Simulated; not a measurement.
## MgO (Fm-3m):H_O (+1), local modes and isotope shifts

Which modes are local to H_O in MgO (Fm-3m), and how do they shift with mass?

Program: an electronic-structure code. Level of theory: plane-wave PAW DFT, PBEsol; finite-displacement force constants among the atoms nearest to a defect, the others at rest. Results are calculated unless marked as measured.

## Step 1: The starting structure

The cell holds 128 atoms: 64 Mg, 63 O and 1 H. Its edges and angles: a = 11.920 Å, b = 11.920 Å, c = 11.920 Å, α = 60.0°, β = 60.0°, γ = 60.0°. It derives from MgO (space group Fm-3m). Nearest the centre at fractional (0.375, 0.625, 0.375): H52 at 0.00 Å, Mg83 at 2.20 Å, Mg53 at 2.20 Å, Mg85 at 2.20 Å, Mg59 at 2.20 Å, Mg91 at 2.21 Å, Mg61 at 2.21 Å, O44 at 2.95 Å. The cell carries charge +1.

The cell's shortest repeat is 11.9 Å.

## Step 2: Vibrational modes, charge +1

Displacing only the atoms next to the defect is far cheaper than the whole cell and serves for modes that stay there; each atom costs up to six self-consistent solves.

The 7 atoms nearest to the defect's starting centre are displaced in turn, the others stay at rest.

The input, phon.qp1/input.yaml:

```yaml
crystal:
  lattice:
    - [0.0, 8.4288076, 8.4288076]
    - [8.4288076, 0.0, 8.4288076]
    - [8.4288076, 8.4288076, 0.0]
  atoms:
    - { symbol: Mg, position: [-0.00040416692, 0.00046717216, -0.00032067384] }
    - { symbol: O, position: [0.12514992772, 0.12453714975, 0.12523319471] }
[... 11 atom lines left out ...]
    - { symbol: O, position: [0.12405314344, 0.37419221306, 0.62595226318] }
[... 5 atom lines left out ...]
    - { symbol: O, position: [0.12776037011, 0.62509774762, 0.3750464763] }
[... 1 atom line left out ...]
    - { symbol: O, position: [0.12775738838, 0.62509555781, 0.62224741329] }
[... 3 atom lines left out ...]
    - { symbol: O, position: [0.12405056662, 0.87600519812, 0.12413517961] }
[... 1 atom line left out ...]
    - { symbol: O, position: [0.12776065382, 0.87229061562, 0.37504488521] }
    - { symbol: Mg, position: [-0.0003499929, 0.75020102476, 0.50014314888] }
    - { symbol: O, position: [0.12405326333, 0.87600435643, 0.62595337052] }
[... 4 atom lines left out ...]
    - { symbol: Mg, position: [0.24985205455, 0.00040539099, 0.24994050015] }
[... 8 atom lines left out ...]
    - { symbol: O, position: [0.37495954505, 0.37789675878, 0.37504496201] }
[... 1 atom line left out ...]
    - { symbol: O, position: [0.37495965553, 0.37789311205, 0.62224448036] }
[... 3 atom lines left out ...]
    - { symbol: O, position: [0.37495742693, 0.62509527643, 0.12784601533] }
    - { symbol: Mg, position: [0.24985360648, 0.4999989382, 0.24994691751] }
    - { symbol: H, position: [0.37497304512, 0.6250881068, 0.37503813383] }
    - { symbol: Mg, position: [0.2441664845, 0.49430261058, 0.50583616547] }
    - { symbol: O, position: [0.37496151768, 0.62509206324, 0.62224249079] }
    - { symbol: Mg, position: [0.24985850868, 0.49999851161, 0.75034351467] }
[... 2 atom lines left out ...]
    - { symbol: O, position: [0.37496085748, 0.87229920617, 0.12784411036] }
    - { symbol: Mg, position: [0.24415633838, 0.75589811804, 0.24424494857] }
    - { symbol: O, position: [0.37495858737, 0.87229636835, 0.37504230947] }
    - { symbol: Mg, position: [0.24416343588, 0.75588883971, 0.50583791309] }
[... 12 atom lines left out ...]
    - { symbol: O, position: [0.62586575961, 0.37418958108, 0.12413975655] }
    - { symbol: Mg, position: [0.50033144698, 0.24904344504, 0.24967731994] }
    - { symbol: O, position: [0.62215611954, 0.37789469043, 0.37504736657] }
    - { symbol: Mg, position: [0.50005593575, 0.24979062171, 0.50014504993] }
    - { symbol: O, position: [0.62587087693, 0.37418942933, 0.62594945197] }
[... 2 atom lines left out ...]
    - { symbol: Mg, position: [0.50032929669, 0.49972668082, -0.00100074311] }
    - { symbol: O, position: [0.62215850804, 0.62509893061, 0.12784275866] }
    - { symbol: Mg, position: [0.50575439073, 0.49430104803, 0.24425462661] }
    - { symbol: O, position: [0.62215825092, 0.62509993371, 0.37503751117] }
    - { symbol: Mg, position: [0.5057558525, 0.49430025957, 0.50583547482] }
[... 3 atom lines left out ...]
    - { symbol: Mg, position: [0.50005947539, 0.75020026393, -0.00026114502] }
    - { symbol: O, position: [0.62587137491, 0.87600660052, 0.12413292801] }
    - { symbol: Mg, position: [0.50575010707, 0.75589272731, 0.24424318933] }
[... 1 atom line left out ...]
    - { symbol: Mg, position: [0.5000628808, 0.75018852176, 0.50014539064] }
[... 21 atom lines left out ...]
    - { symbol: Mg, position: [0.75026692623, 0.49999403455, 0.24994283735] }
[... 12 atom lines left out ...]
    - { symbol: O, position: [0.8749602983, 0.87511542222, 0.87504533788] }
  host:
    repeats: [4, 4, 4]
    atoms:
      - { symbol: Mg, position: [0.0, 0.0, 0.0] }
      - { symbol: O, position: [0.5, 0.5, 0.5] }
total_charge: 1
basis:
  ecutwfc: 420
  xc_grid: 2
hamiltonian:
  xc: pbesol
kpoints:
  mp_grid: { grid: [1, 1, 1] }
scf:
  occupations: { method: fermi_dirac, width: 0.01 }
  max_iter: 80
output: {}
checkpoint:
  read: "../qp1.relax_smeared.run"
  write: "../phon.qp1.run"
  compress: false
  write_wavefunctions: false
  write_every: 100000
phonons:
  supercell: [1, 1, 1]
  displaced_sites: [51, 52, 58, 60, 82, 84, 90]
```

Launch:

```console
$ dft run input.yaml --threads 4 --pin off --max-ram 14131MiB --backend cpu --events-out ev --progress --plain --runs-dir out
```

Numbers of over 12 decimals in the logs are rounded to 6 here.

The program printed:

```text
[... repeated set-up lines and file paths are left out, and long positions are rounded to six places ...]
Warning: the atoms were moved onto the symmetric positions of the space group found under crystal.symmetry.tolerance 1.0e-5 (fractional; [...]
Warning: at least one further symmetry operation maps every atom of the structure, as the run holds it, onto an atom to within 2.04e-5 (fractional), and is not used: no operation is sought that the atoms, as the run holds them, miss by more than 2.00e-5, [...]
Warning: 16 further operations each map every atom onto an atom to within the bar at which the run's group was sought, crystal.symmetry.tolerance = 1.0e-5 (fractional) or twice it, and were not used: together with those that the run uses (2 unitary) they do [...]
Warning: checkpoint.read: the run can stay near the saved state's solution: 109 site(s) moved relative to the saved geometry (max |Δs| = 5.085e-6 fractional); [...]
Engine: dft, aarch64-unknown-linux-gnu
Pseudopotentials: kind: paw
Pseudopotential: Mg, paw, valence charge 10, recommended cutoff 420 eV (normal), Mg.paw
Pseudopotential: O, paw, valence charge 6, recommended cutoff 420 eV (normal), O.paw
Pseudopotential: H, paw, valence charge 1, recommended cutoff 420 eV (normal), H.paw
Functional definition: PBEsol
  exchange = pbesol_x
  correlation = pbesol_c
Crystal: 128 atoms, lattice volume = 1197.646 Å³
Basis set: ecut = 420 eV, 23409 PW (Γ), exchange–correlation on 160×160×160 points (8 copies of the dense FFT grid, shifted against one another)
Bands: 637, of which v1, the nominal top of the filled ones, is band 509 counted from 1 (508 counted from 0)
Symmetry: 2 space group operations
k-points: 1
Non-local potential: Mg, projectors of the file, l = 0: 3, l = 1: 2, l = 2: 1
Non-local potential: O, projectors of the file, l = 0: 2, l = 1: 2, l = 2: 1
Non-local potential: H, projectors of the file, l = 0: 2, l = 1: 1
PAW form: soft (Blöchl's): semilocal exchange-correlation on the pseudo side does not see the compensation charge
PAW frozen core: Mg, regenerated for the run's functional, and the local potential with it (the file was generated under x = pbe(κ = 0.804, μ = 0.219515), c = pbe(β = 0.066725))
PAW frozen core: O, regenerated for the run's functional, and the local potential with it (the file was generated under x = pbe(κ = 0.804, μ = 0.219515), c = pbe(β = 0.066725))
PAW one-centre angular grid: Mg, 110 points (default); XC on 64 Gauss nodes
PAW one-centre angular grid: O, 110 points (default); XC on 64 Gauss nodes
PAW one-centre angular grid: H, 110 points (default); XC on 64 Gauss nodes
Initial density: read from a saved state, or passed on in memory by an earlier SCF of this step, an earlier step, the calling program or the single point that the run made first, carried with its atoms to this geometry
Initial wavefunctions: pseudopotential atomic-orbital guess
Functional: x = pbesol(κ = 0.804, μ = 0.123457), c = pbesol(β = 0.046)
iter 1 solved again at ethr=1.40e-8 eV; its pass at ethr=3.10e-3 eV (dr2=1.42e-4 eV) is discarded
SCF iter   1: F=—  HF=-157917.924046 eV  |F-HF|=—  |Δ(HF+E_count)|=         —  Δρ=2.26e-6  dr2=1.84e-8  ethr=1.40e-8  ⟨swp⟩=6.0  Hψ=4851  notcnv=0
preconditioner: auto → Resta (q_TF=auto, 2.655 Å⁻¹)  ε∞=3.4  [insulator: Δε(μ)=4.737 eV  Ē_g=15.653 eV  σ=0.010 eV  W_gap=1.00  n_scr=338 (ndim 8)  ℏωp=24.1 eV  f_vac=0.000  D(μ)=0.00/eV (n_scr^D=0)  ε∞_Penn≈3.4]
SCF iter   2: F=—  HF=-157917.924486 eV  |F-HF|=—  |Δ(HF+E_count)|=   4.40e-4  Δρ=1.33e-6  dr2=8.10e-9  ethr=1.81e-12  ⟨swp⟩=3.0  Hψ=1585  notcnv=0
SCF iter   3: F=—  HF=-157917.924486 eV  |F-HF|=—  |Δ(HF+E_count)|=   1.34e-9  Δρ=8.39e-7  dr2=3.37e-9  ethr=1.00e-12  ⟨swp⟩=2.0  Hψ=1104  notcnv=0
SCF iter   4: F=—  HF=-157917.924486 eV  |F-HF|=—  |Δ(HF+E_count)|=  8.73e-11  Δρ=9.98e-8  dr2=1.89e-10  ethr=1.00e-12  ⟨swp⟩=2.0  Hψ=876  notcnv=0
[...]
SCF 9 converged in 9 iterations: F = -157917.924450 eV  dr2 = 7.73e-15
[...]
SCF 10 converged in 8 iterations: F = -157917.924476 eV  dr2 = 3.22e-13
[...]
SCF 11 converged in 11 iterations: F = -157917.924475 eV  dr2 = 2.35e-15
[...]
SCF 12 converged in 8 iterations: F = -157917.924475 eV  dr2 = 3.12e-13
[...]
SCF 13 converged in 11 iterations: F = -157917.924476 eV  dr2 = 2.32e-15
[...]
SCF 14 converged in 7 iterations: F = -157917.924451 eV  dr2 = 3.42e-12
[...]
SCF 23 converged in 9 iterations: F = -157917.924449 eV  dr2 = 1.76e-15
[...]
SCF 24 converged in 7 iterations: F = -157917.924450 eV  dr2 = 2.90e-12
[...]
SCF 25 converged in 9 iterations: F = -157917.924449 eV  dr2 = 1.83e-15
[...]
SCF 26 converged in 7 iterations: F = -157917.924451 eV  dr2 = 3.43e-12
[...]
SCF 27 converged in 9 iterations: F = -157917.924450 eV  dr2 = 1.53e-15
SCF converged after 11 iterations
Free energy (F): -157917.924486 eV
Harris-Foulkes:  -157917.924486 eV  (|F-HF|=0.00e0)
Internal energy: -157917.924486 eV  (E = F + TS)
E sigma→0 (E₀):  -157917.924486 eV
Fermi energy:    10.321215 eV
--- Per-component energies (eV) ---
  E_band       = -18763.558494
  E_kinetic    = 16142.873683
  E_local      = -102920.501088  (includes V_loc(G=0)·N_el)
  E_nonlocal   = 9151.362839
  E_hartree    = 35611.965463
  E_xc         = -6575.247342
  E_vxc        = -8472.501768  (∫ρ·V_xc dr)
  E_paw        = -27566.785212  (= ΣΔE_a)
  E_vpaw       = -3888.880331  (= ΣTr[D̂ρ^β])
  E_aug_tail   = 0.157250  (compensation charges beyond the density's cutoff)
  E_ewald      = -81767.740402
  E_core_change = 5.990323  (= ΣΔE_core)
  E_smearing   = -0.000000  (= −TS)
  E_closure    = 0.000000  (closes the sum)
  E_deformation_potential = 18.264763  (in the stress; not in F)
  Σ components = -157917.924486   (vs F -157917.924486, Δ=0.00e0)
--- Forces (eV/Å), atoms counted from 1 ---
  atom   1  Mg    -0.00021626    -0.00012520     0.00000000
  atom   2  O      0.00014318    -0.00012293     0.00032335
  [... 41 atoms left out ...]
  atom  44  O      0.00043685    -0.00000325     0.00044725
  [... 5 atoms left out ...]
  atom  50  O      0.00082634     0.00048363     0.00000000
  [... 1 atom left out ...]
  atom  52  H      0.00035027    -0.00017471     0.00000000
  atom  53  Mg     0.00019056     0.00024866     0.00010982
  [... 5 atoms left out ...]
  atom  59  Mg    -0.00005882     0.00123822     0.00000000
  [... 1 atom left out ...]
  atom  61  Mg    -0.00012859    -0.00008293     0.00000000
  [... 14 atoms left out ...]
  atom  76  O      0.00036503    -0.00041118     0.00000000
  [... 6 atoms left out ...]
  atom  83  Mg     0.00031877    -0.00040782     0.00000000
  [... 1 atom left out ...]
  atom  85  Mg     0.00018925    -0.00021613     0.00000000
  [... 5 atoms left out ...]
  atom  91  Mg     0.00019056     0.00024866    -0.00010982
  [... 37 atoms left out ...]
  max |Σ_I F_I| component: 1.44e-6 eV/Å
--- Band table (eV) ---
  k-point 0: bands = ["-64.1720", "-64.1704", "-64.1703", "-64.1703", [... 629 left out ...] "20.3341", "20.3998", "20.4070", "20.4070"]
--- Phonons: 26 displaced members + reference (amplitude 0.0025 Å, Σ member SCF iterations 214) ---
  symmetry images taken by strict's conditions (phonons.symmetry_images: auto; settled by no image being taken that strict refuses)
  force constants formed among 7 of 128 sites (H 51, Mg 52, Mg 58, Mg 60, Mg 82, Mg 84, Mg 90); the other 121 at rest. The modes move the named sites alone.
  the frequencies, the zero-point energy and the sums are of the block with the acoustic sum rule laid on its rows. Row sums over every site: 1.3e-4 eV/Å² at the most
  transpose residual: 1.2e-5 eV/Å²
  largest component of a force at the reference: 1.2e-3 eV/Å on a named site, 8.7e-4 eV/Å on a site at rest
  frequencies among the named sites at Γ of the cell (cm⁻¹): 315.98 315.99 316.00 329.83 329.85 338.49 338.50 338.52 349.38 349.40 349.40 373.56 373.58 373.58 401.89 401.89 401.89 436.96 946.90 946.97 946.99
  unstable modes among the named sites: 0
  frequencies as built, with no sum rule (cm⁻¹): 315.98 315.99 316.00 329.83 329.85 338.50 338.50 338.52 349.38 349.40 349.40 373.56 373.58 373.58 401.89 401.89 401.89 436.96 946.90 946.97 946.99
  zero-point energy: 0.575011 eV/cell   skipped modes (ω ≤ 0): 0
  not written: the harmonic force-constant file, the file of eigenvectors (these modes' are written with the force constants), the density of states and the dispersion, which are of every site
```

The job ended after 12 min (4 threads of Arm Neoverse V1, shared host; peak memory 2.3 GiB; 46 min of CPU time).

The column dr2 measures how far the density is from self-consistency, as an energy; F and HF (Harris–Foulkes) agree once it is small.

Frequencies (cm⁻¹): 316, 316, 316, 330, 330, 338, 338, 339, 349, 349, 349, 374, 374, 374, 402, 402, 402, 437, 947, 947, 947.

The highest modes, neighbours within 0.3 cm⁻¹ together, with the atoms that hold the largest share of the mass-weighted motion:

```tsv
mode (cm⁻¹)	modes	mostly on	share
947	3	H52	0.99
437	1	6 Mg atoms	1.00
402	3	6 Mg atoms	1.00
374	3	6 Mg atoms	0.99
```

Displacements in the mode at 947 cm⁻¹ (one member of the set), the longest set to 1:

```tsv
atom	x	y	z
H52	-1.00	0.06	0.00
```

The same force constants with one atom's mass changed (harmonic; one of equivalent atoms and modes; a selection: the three modes with most weight on each atom were tried, and rows pass where the shift fits the atom's share). 0.113 u is the muon, whose zero-point motion makes the harmonic value poor.

```tsv
atom	mass (u)	new mass (u)	mode (cm⁻¹)	with the new mass (cm⁻¹)	old over new
H52	1.008	0.113	947	2816	0.336
H52	1.008	2.014	947	673	1.408
H52	1.008	3.016	947	553	1.712
Mg83	24.305	25.983	402	399	1.007
Mg83	24.305	25.983	338	336	1.009
Mg83	24.305	25.983	316	313	1.010
```

## Step 3: Outcome

```yaml
atoms_displaced: 7
highest_modes: 947 (3 modes), 437, 402 (3 modes), 374 (3 modes) cm⁻¹
highest_mode_lies_on: H52, share 0.99
```

In words: The highest mode among the displaced atoms lies at 947 cm⁻¹, with a share of 0.99 on H52. More than 3 % above the host's highest zone-centre mode (692 cm⁻¹, from a linear-response run of the host's unit cell, which may be at another functional or a lower cutoff, so it is good to some per cent) lie 947 cm⁻¹ (3 modes, H52). A mode above the host's spectrum can't spread into the crystal, and holding atoms can only lower the highest mode, so that one is local unless the host has higher modes off the zone centre. In the relaxed cell the nearest neighbours of H52 are Mg83 at 2.20 Å, Mg85 at 2.20 Å and Mg91 at 2.20 Å. Deuterium moves the 947 cm⁻¹ mode to 673 cm⁻¹, a ratio of 1.408 against √2 = 1.414 for a hydrogen on a fixed wall. The deuterium mode falls into the host's spectrum, where it can mix. Limits: harmonic modes at zero temperature, the far atoms held, one cell of 128 atoms sampled at the zone centre, and PBEsol's own bond lengths, which move frequencies by a few per cent.

[Logs are printed without paths, hosts, clocks, repeated set-up lines and the standing remarks that a program may print on its own settings, such as how far it seeks lower states.]

[Hosts, paths, dates, database ids (printed as entryN), source tags and the programs' standing remarks are cut or masked in the printed files.]

[For some hosts the program warned that the k-mesh of the response run may be too coarse for force constants and the static dielectric constant; such warnings are not shown here.]
